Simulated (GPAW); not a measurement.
**H/Cu(111): work function by functional and basis**

Aim: the work function of both faces of H/Cu(111), and its spread over functionals and bases.

Calculated with GPAW 26.7.0; GPAW, PAW setups; slab in vacuum, relaxation, in the first sound run; inputs show where later runs differ.

Report form: the programs' logs are mostly left out.

**1. Starting point**

The cell holds 5 atoms: 4 Cu and 1 H. Cell: a = 2.553 Å, b = 2.553 Å, c = 23.883 Å, α = 90.0°, β = 90.0°, γ = 60.0°. Vacuum lies along c.

**2. Relaxing the atoms**

Forces are removed first; all later runs use this geometry. The lowest 2 atoms are held at bulk positions and keep their forces.

The input, run.py:

```python
import json
import numpy as np
from ase import Atoms
from ase.constraints import FixAtoms
from ase.optimize import BFGS
from gpaw import GPAW, PW

slab = Atoms(
    ['Cu', 'Cu', 'Cu', 'Cu', 'H'],
    positions=[
        [0.00000, 0.00000, 8.00000],
        [1.27633, 0.73689, 10.08423],
        [2.55266, 1.47378, 12.16847],
        [0.00000, 0.00000, 14.25270],
        [0.00000, 0.00000, 15.88270]],
    cell=[[2.55266, 0.0, 0.0], [1.27633, 2.21066, 0.0], [0.0, 0.0, 23.8827]],
    pbc=[True, True, False])

slab.calc = GPAW(mode=PW(500), xc='PBE', kpts={'size': (14, 14, 1), 'gamma': True},
                 occupations={'name': 'fermi-dirac', 'width': 0.1}, nbands='160%',
                 convergence={'density': 1e-05}, maxiter=200,
                 poissonsolver={'dipolelayer': 'xy'},
                 symmetry={'tolerance': 1e-3, 'extra_ids': [1, 1, 0, 0, 0]}, txt='slab.txt')
result = {}
slab.set_constraint(FixAtoms([0, 1]))
path = []
opt = BFGS(slab, maxstep=0.2)
opt.attach(lambda: path.append((slab.get_potential_energy(), slab.positions.tolist(), slab.get_forces().tolist())))
result['relaxed'] = bool(opt.run(fmax=0.03, steps=40))
result['path'] = path
energy = slab.get_potential_energy()
fermi = slab.calc.get_fermi_level()
v = slab.calc.get_electrostatic_potential().mean((0, 1)) - fermi
n = slab.calc.get_pseudo_density().mean((0, 1))
L = slab.cell[2, 2]
z = np.arange(len(v)) * L / len(v)
low, high = slab.positions[:, 2].min(), slab.positions[:, 2].max()
below, above = np.interp([low - 5.8, high + 5.8], z, v)
slopes = [np.interp(x, z, np.gradient(v, z)) for x in (low - 5.8, high + 5.8)]
eps = np.array([[slab.calc.get_eigenvalues(k, s) for k in range(len(slab.calc.get_ibz_k_points()))]
                for s in range(slab.calc.get_number_of_spins())]) - fermi
top, bottom = eps[eps < 0].max(), eps[eps > 0].min()
dipole = slab.get_dipole_moment()[2]
print(f'energy {energy:.4f} eV, Fermi level {fermi:.4f} eV, dipole {dipole:.5f} e A')
print(f'potential 5.8 A off the faces, from the Fermi level: lower {below:.4f} eV, upper {above:.4f} eV')
print(f'slope of the potential there: lower {slopes[0]:.5f}, upper {slopes[1]:.5f} eV/A')
print(f'nearest levels on the mesh: {top:.4f} and {bottom:.4f} eV')
print('magnetic moment', round(slab.get_magnetic_moment(), 3))
result.update(energy=energy, fermi=fermi, dipole=dipole, below=below, above=above, slopes=slopes, edges=[top, bottom],
              z=z.tolist(), v=v.tolist(), n=n.tolist(), positions=slab.positions.tolist(),
              forces=slab.get_forces(apply_constraint=False).tolist(), moments=slab.get_magnetic_moments().tolist())
json.dump(result, open('result.json', 'w'))
```

Started as:

```sh
$ OMP_NUM_THREADS=1 OPENBLAS_NUM_THREADS=1 python run.py
```

Elapsed: 9.6 min, on 1 thread of Arm Neoverse V2, shared host; peak memory 0.23 GiB.

Relaxation path:

```tsv
step	energy less that of the first step (eV)	largest force (eV/Å)
1	0.0000	1.1201
2	-0.0285	0.8821
3	-0.0634	0.4389
4	-0.0692	0.1322
5	-0.0698	0.1266
6	-0.0703	0.0999
7	-0.0708	0.0492
8	-0.0710	0.0316
9	-0.0711	0.0154
```

The atoms that moved most (Å):

```tsv
atom	dx	dy	dz	length
Cu4	0.000	0.000	0.062	0.062
H5	0.000	0.000	-0.061	0.061
Cu3	0.000	0.000	0.021	0.021
```

Final coordinates:

```cif
data_structure
_symmetry_space_group_name_H-M 'P 1'
_symmetry_Int_Tables_number 1
_cell_length_a 2.5527
_cell_length_b 2.5527
_cell_length_c 23.8827
_cell_angle_alpha 90.000
_cell_angle_beta 90.000
_cell_angle_gamma 60.000
_cell_volume 134.77
loop_
_atom_site_label
_atom_site_type_symbol
_atom_site_fract_x
_atom_site_fract_y
_atom_site_fract_z
_atom_site_occupancy
Cu1 Cu 0.00000 0.00000 0.33497 1
Cu2 Cu 0.33333 0.33333 0.42224 1
Cu3 Cu 0.66667 0.66667 0.51039 1
Cu4 Cu 0.00000 0.00000 0.59937 1
H5 H 0.00000 0.00000 0.66250 1
```

Numbers from this step:

* dipole along the normal: -0.01763 e·Å
* levels nearest the Fermi level on the mesh: -0.01475, 0.1154 eV from the Fermi level
* upper work function: 5.429 eV
* lower work function: 4.848 eV

The electrostatic potential energy of an electron (without an applied field's), less the Fermi level, planar mean oscillates, so the rows of the table below give means over windows of 1 Å about each position, cut where the curve ends. Its maxima inside the range that stand out by 2 % of the span (Å: eV): 9.1: 0.0333, 11.2: 0.147, 13.3: 0.157, 15.5: 2.03. Its minima: 8.0: -18.8, 10.1: -19.0, 12.2: -18.9, 14.3: -19.1, 15.8: 0.671.

The electrostatic potential energy of an electron (without an applied field's), less the Fermi level, planar mean by z; means over each step:

```tsv
z (Å)	electrostatic potential energy of an electron (without an applied field's), less the Fermi level, planar mean (eV)
0	4.96
1	4.85
2	4.85
3	4.85
4	4.85
5	4.82
6	4.52
7	0.567
8	-14.0
9	-1.98
10	-14.0
11	-2.27
12	-13.2
13	-3.21
14	-11.8
15	-4.16
16	2.34
17	5.17
18	5.42
19	5.43
20	5.43
21	5.43
22	5.43
23	5.43
```

The pseudo valence density, planar mean oscillates, so the rows of the table below give means over windows of 2.1 Å about each position, cut where the curve ends. Its maxima inside the range that stand out by 2 % of the span (Å: e/Å³): 8.0: 2.42, 10.1: 2.40, 12.2: 2.41, 14.3: 2.43. Its minima: 9.0: 0.245, 11.1: 0.238, 13.2: 0.234.

Pseudo valence density, planar mean against z; means over each step:

```tsv
z (Å)	pseudo valence density, planar mean (e/Å³)
3.15	1.7e-5
5.25	0.00366
7.35	0.793
9.45	0.935
11.55	0.926
13.65	0.913
15.75	0.224
17.85	0.00276
19.95	4.1e-6
```

The relaxation lowered the energy of the cell by 0.0711 eV (energies extrapolated to zero smearing; the optimiser's log prints free energies). The largest force left on a free atom is 0.015 eV/Å.

**3. Plane waves, PBE**

With the geometry fixed, the planar mean of the potential gives the vacuum level on each side.

This step: GPAW, PAW setups; slab in vacuum (GPAW 26.7.0).

run.py, as its differences from that of step 2:

```diff
@@ -3,4 +3,2 @@
 from ase import Atoms
-from ase.constraints import FixAtoms
-from ase.optimize import BFGS
 from gpaw import GPAW, PW
@@ -12,5 +10,5 @@
         [1.27633, 0.73689, 10.08423],
-        [2.55266, 1.47378, 12.16847],
-        [0.00000, 0.00000, 14.25270],
-        [0.00000, 0.00000, 15.88270]],
+        [2.55266, 1.47378, 12.18960],
+        [0.00000, -0.00000, 14.31454],
+        [-0.00000, -0.00000, 15.82219]],
     cell=[[2.55266, 0.0, 0.0], [1.27633, 2.21066, 0.0], [0.0, 0.0, 23.8827]],
@@ -22,10 +20,4 @@
                  poissonsolver={'dipolelayer': 'xy'},
-                 symmetry={'tolerance': 1e-3, 'extra_ids': [1, 1, 0, 0, 0]}, txt='slab.txt')
+                 symmetry={'tolerance': 1e-3}, txt='slab.txt')
 result = {}
-slab.set_constraint(FixAtoms([0, 1]))
-path = []
-opt = BFGS(slab, maxstep=0.2)
-opt.attach(lambda: path.append((slab.get_potential_energy(), slab.positions.tolist(), slab.get_forces().tolist())))
-result['relaxed'] = bool(opt.run(fmax=0.03, steps=40))
-result['path'] = path
 energy = slab.get_potential_energy()
```

It took 1.8 min on 1 thread; peak memory 0.22 GiB.

This step gave:

| Property | Result |
| --- | --- |
| dipole along the normal | -0.01774 e·Å |
| levels nearest the Fermi level on the mesh | -0.01476, 0.1154 eV from the Fermi level |

The electrostatic potential energy of an electron (without an applied field's), less the Fermi level, planar mean oscillates, so the rows of the table below give means over windows of 1 Å about each position, cut where the curve ends. Its maxima inside the range that stand out by 2 % of the span (Å: eV): 9.1: 0.0335, 11.2: 0.147, 13.3: 0.157, 15.5: 2.03. Its minima: 8.0: -18.8, 10.1: -19.0, 12.2: -18.9, 14.3: -19.1, 15.8: 0.671.

Electrostatic potential energy of an electron (without an applied field's), less the Fermi level, planar mean against z; means over each step:

(Unchanged from step 2.)

The pseudo valence density, planar mean oscillates, so the rows of the table below give means over windows of 2.1 Å about each position, cut where the curve ends. Its maxima inside the range that stand out by 2 % of the span (Å: e/Å³): 8.0: 2.42, 10.1: 2.40, 12.2: 2.41, 14.3: 2.43. Its minima: 9.0: 0.245, 11.1: 0.238, 13.2: 0.234.

Pseudo valence density, planar mean against z; means over each step:

```tsv
z (Å)	pseudo valence density, planar mean (e/Å³)
3.15	1.8e-5
5.25	0.00366
7.35	0.793
9.45	0.935
11.55	0.926
13.65	0.913
15.75	0.224
17.85	0.00276
19.95	4.1e-6
```

The potential is flat to 2.4e-4 eV/Å where it is read, so the vacuum is wide enough.

**4. Self-consistent run: xc = "LDA"**

The same geometry under LDA, to see how far the functional moves the levels against the vacuum.

run.py, as its differences from that of step 3:

```diff
@@ -16,3 +16,3 @@
 
-slab.calc = GPAW(mode=PW(500), xc='PBE', kpts={'size': (14, 14, 1), 'gamma': True},
+slab.calc = GPAW(mode=PW(500), xc='LDA', kpts={'size': (14, 14, 1), 'gamma': True},
                  occupations={'name': 'fermi-dirac', 'width': 0.1}, nbands='160%',
```

It took 93 s on 1 thread; peak memory 0.22 GiB.

This step gave:

| Quantity | Value |
| --- | --- |
| dipole along the normal | -0.007724 e·Å |
| levels nearest the Fermi level on the mesh | -0.01385, 0.1102 eV from the Fermi level |
| upper work function | 5.470 eV |
| lower work function | 5.210 eV |

Table of electrostatic potential energy of an electron (without an applied field's), less the Fermi level, planar mean by z:

```tsv
z (Å)	electrostatic potential energy of an electron (without an applied field's), less the Fermi level, planar mean (eV)
0.0	5.34
0.5	5.21
1.0	5.21
1.5	5.21
2.0	5.21
2.5	5.21
3.0	5.21
3.5	5.21
4.0	5.21
4.5	5.21
5.0	5.19
5.5	5.15
6.0	4.97
6.5	4.34
7.0	2.00
7.5	-6.55
8.0	-18.3
8.5	-6.52
9.0	0.487
9.5	-4.66
10.0	-18.0
10.5	-9.22
11.0	0.219
11.5	-2.40
12.0	-16.0
12.5	-12.5
13.0	-0.639
13.5	-0.803
14.0	-12.6
14.5	-16.1
15.0	-1.83
15.5	2.08
16.0	1.73
16.5	4.60
17.0	5.28
17.5	5.43
18.0	5.46
18.5	5.47
19.0	5.47
19.5	5.47
20.0	5.47
20.5	5.47
21.0	5.47
21.5	5.47
22.0	5.47
22.5	5.47
23.0	5.47
23.5	5.46
```

The pseudo valence density, planar mean oscillates, so the rows of the table below give means over windows of 2.1 Å about each position, cut where the curve ends. Its maxima inside the range that stand out by 2 % of the span (Å: e/Å³): 8.0: 2.42, 10.1: 2.40, 12.2: 2.40, 14.3: 2.43. Its minima: 9.0: 0.245, 11.1: 0.238, 13.2: 0.234.

The pseudo valence density, planar mean by z; means over each step:

z (Å), pseudo valence density, planar mean (e/Å³) and a bar:
```
     3.15       0.00 
     5.25       0.00 
     7.35       0.79 #########################
     9.45       0.93 ##############################
    11.55       0.93 ##############################
    13.65       0.91 #############################
    15.75       0.22 #######
    17.85       0.00 
    19.95       0.00
```

Force by atom:

```tsv
atom	x (eV/Å)	y (eV/Å)	z (eV/Å)	size
Cu1	0.000	0.000	0.472	0.472
Cu2	0.000	0.000	0.008	0.008
Cu3	0.000	0.000	-0.016	0.016
Cu4	0.000	0.000	-0.257	0.257
H5	0.000	0.000	-0.204	0.204
```

The upper face's work function is 5.470 eV, against 5.429 eV in the first plane-wave PBE run at this geometry.

**5. Self-consistent run: xc = "vdW-DF2"**

The same geometry under vdW-DF2, to see how far the functional moves the levels against the vacuum (the van der Waals functionals take revPBE setups).

run.py, as its differences from that of step 4:

```diff
@@ -16,3 +16,3 @@
 
-slab.calc = GPAW(mode=PW(500), xc='LDA', kpts={'size': (14, 14, 1), 'gamma': True},
+slab.calc = GPAW(mode=PW(500), xc='vdW-DF2', kpts={'size': (14, 14, 1), 'gamma': True},
                  occupations={'name': 'fermi-dirac', 'width': 0.1}, nbands='160%',
```

Run time: 2.2 min. Hardware: 1 thread; peak memory 0.35 GiB.

Numbers from this step:

* dipole along the normal: -0.02850 e·Å
* levels nearest the Fermi level on the mesh: -0.02917, 1.45e-4 eV from the Fermi level
* upper work function: 6.091 eV
* lower work function: 5.165 eV

The electrostatic potential energy of an electron (without an applied field's), less the Fermi level, planar mean oscillates, so the rows of the table below give means over windows of 1 Å about each position, cut where the curve ends. Its maxima inside the range that stand out by 2 % of the span (Å: eV): 9.1: -0.293, 11.2: -0.177, 13.3: -0.161, 15.5: 2.17. Its minima: 8.0: -18.8, 10.1: -19.0, 12.2: -18.9, 14.3: -19.1, 15.8: 1.02.

The electrostatic potential energy of an electron (without an applied field's), less the Fermi level, planar mean by z; means over each step:

z (Å), electrostatic potential energy of an electron (without an applied field's), less the Fermi level, planar mean (eV) and a bar from the least value:
```
        0        5.3 #############################
        1        5.2 #############################
        2        5.2 #############################
        3        5.2 #############################
        4        5.2 #############################
        5        5.1 #############################
        6        4.8 ############################
        7        0.7 ######################
        8      -14.0 
        9       -2.2 ##################
       10      -14.1 
       11       -2.5 #################
       12      -13.3 #
       13       -3.4 ################
       14      -11.8 ###
       15       -4.2 ###############
       16        2.8 #########################
       17        5.8 ##############################
       18        6.1 ##############################
       19        6.1 ##############################
       20        6.1 ##############################
       21        6.1 ##############################
       22        6.1 ##############################
       23        6.1 ##############################
```

The upper face's work function is 6.091 eV, against 5.429 eV in the first plane-wave PBE run at this geometry.

**6. OptPBE vdW: xc = "optPBE-vdW"**

The same geometry under optPBE-vdW, to see how far the functional moves the levels against the vacuum (the van der Waals functionals take revPBE setups).

run.py, as its differences from that of step 5:

```diff
@@ -16,3 +16,3 @@
 
-slab.calc = GPAW(mode=PW(500), xc='vdW-DF2', kpts={'size': (14, 14, 1), 'gamma': True},
+slab.calc = GPAW(mode=PW(500), xc='optPBE-vdW', kpts={'size': (14, 14, 1), 'gamma': True},
                  occupations={'name': 'fermi-dirac', 'width': 0.1}, nbands='160%',
```

It took 1.7 min on 1 thread; peak memory 0.35 GiB.

This step gave:

```
dipole along the normal                    : -0.02370 e·Å
levels nearest the Fermi level on the mesh : -0.02185, 0.1106 eV from the Fermi level
upper work function                        : 5.763 eV
lower work function                        : 4.991 eV
```

The upper face's work function is 5.763 eV, against 5.429 eV in the first plane-wave PBE run at this geometry.

**7. Self-consistent run: xc = "revPBE"**

The same geometry under revPBE, to see how far the functional moves the levels against the vacuum.

run.py, as its differences from that of step 6:

```diff
@@ -16,3 +16,3 @@
 
-slab.calc = GPAW(mode=PW(500), xc='optPBE-vdW', kpts={'size': (14, 14, 1), 'gamma': True},
+slab.calc = GPAW(mode=PW(500), xc='revPBE', kpts={'size': (14, 14, 1), 'gamma': True},
                  occupations={'name': 'fermi-dirac', 'width': 0.1}, nbands='160%',
```

The job ended after 2 min (1 thread; peak memory 0.23 GiB).

This step gave:

* dipole along the normal: -0.02101 e·Å
* levels nearest the Fermi level on the mesh: -0.01616, 0.1187 eV from the Fermi level
* upper work function: 5.383 eV
* lower work function: 4.698 eV

The upper face's work function is 5.383 eV, against 5.429 eV in the first plane-wave PBE run at this geometry.

**8. Self-consistent run: xc = "RPBE"**

The same geometry under RPBE, to see how far the functional moves the levels against the vacuum.

run.py, as its differences from that of step 7:

```diff
@@ -16,3 +16,3 @@
 
-slab.calc = GPAW(mode=PW(500), xc='revPBE', kpts={'size': (14, 14, 1), 'gamma': True},
+slab.calc = GPAW(mode=PW(500), xc='RPBE', kpts={'size': (14, 14, 1), 'gamma': True},
                  occupations={'name': 'fermi-dirac', 'width': 0.1}, nbands='160%',
```

It took 1.9 min on 1 thread; peak memory 0.23 GiB.

Numbers from this step:

```yaml
dipole_along_the_normal: -0.02218 e·Å
levels_nearest_the_fermi_level_on_the_mesh: -0.01631, 0.1193 eV from the Fermi level
upper_work_function: 5.396 eV
lower_work_function: 4.673 eV
```

The electrostatic potential energy of an electron (without an applied field's), less the Fermi level, planar mean oscillates, so the rows of the table below give means over windows of 1 Å about each position, cut where the curve ends. Its maxima inside the range that stand out by 2 % of the span (Å: eV): 9.1: -0.134, 11.2: -0.0165, 13.3: -0.00539, 15.5: 1.97. Its minima: 8.0: -18.9, 10.1: -19.1, 12.2: -19.0, 14.3: -19.2, 15.8: 0.651.

The electrostatic potential energy of an electron (without an applied field's), less the Fermi level, planar mean by z; means over each step:

```tsv
z (Å)	electrostatic potential energy of an electron (without an applied field's), less the Fermi level, planar mean (eV)
0	4.81
1	4.67
2	4.67
3	4.67
4	4.67
5	4.64
6	4.34
7	0.394
8	-14.1
9	-2.14
10	-14.2
11	-2.43
12	-13.3
13	-3.36
14	-11.9
15	-4.27
16	2.32
17	5.14
18	5.38
19	5.40
20	5.40
21	5.40
22	5.40
23	5.40
```

The upper face's work function is 5.396 eV, against 5.429 eV in the first plane-wave PBE run at this geometry.

[end of part 1 of 2]

[Logs are printed without paths, hosts, clocks, repeated set-up lines and the standing remarks that a program may print on its own settings, such as how far it seeks lower states.]

[Hosts, paths, dates, database ids (printed as entryN), source tags and the programs' standing remarks are cut or masked in the printed files.]
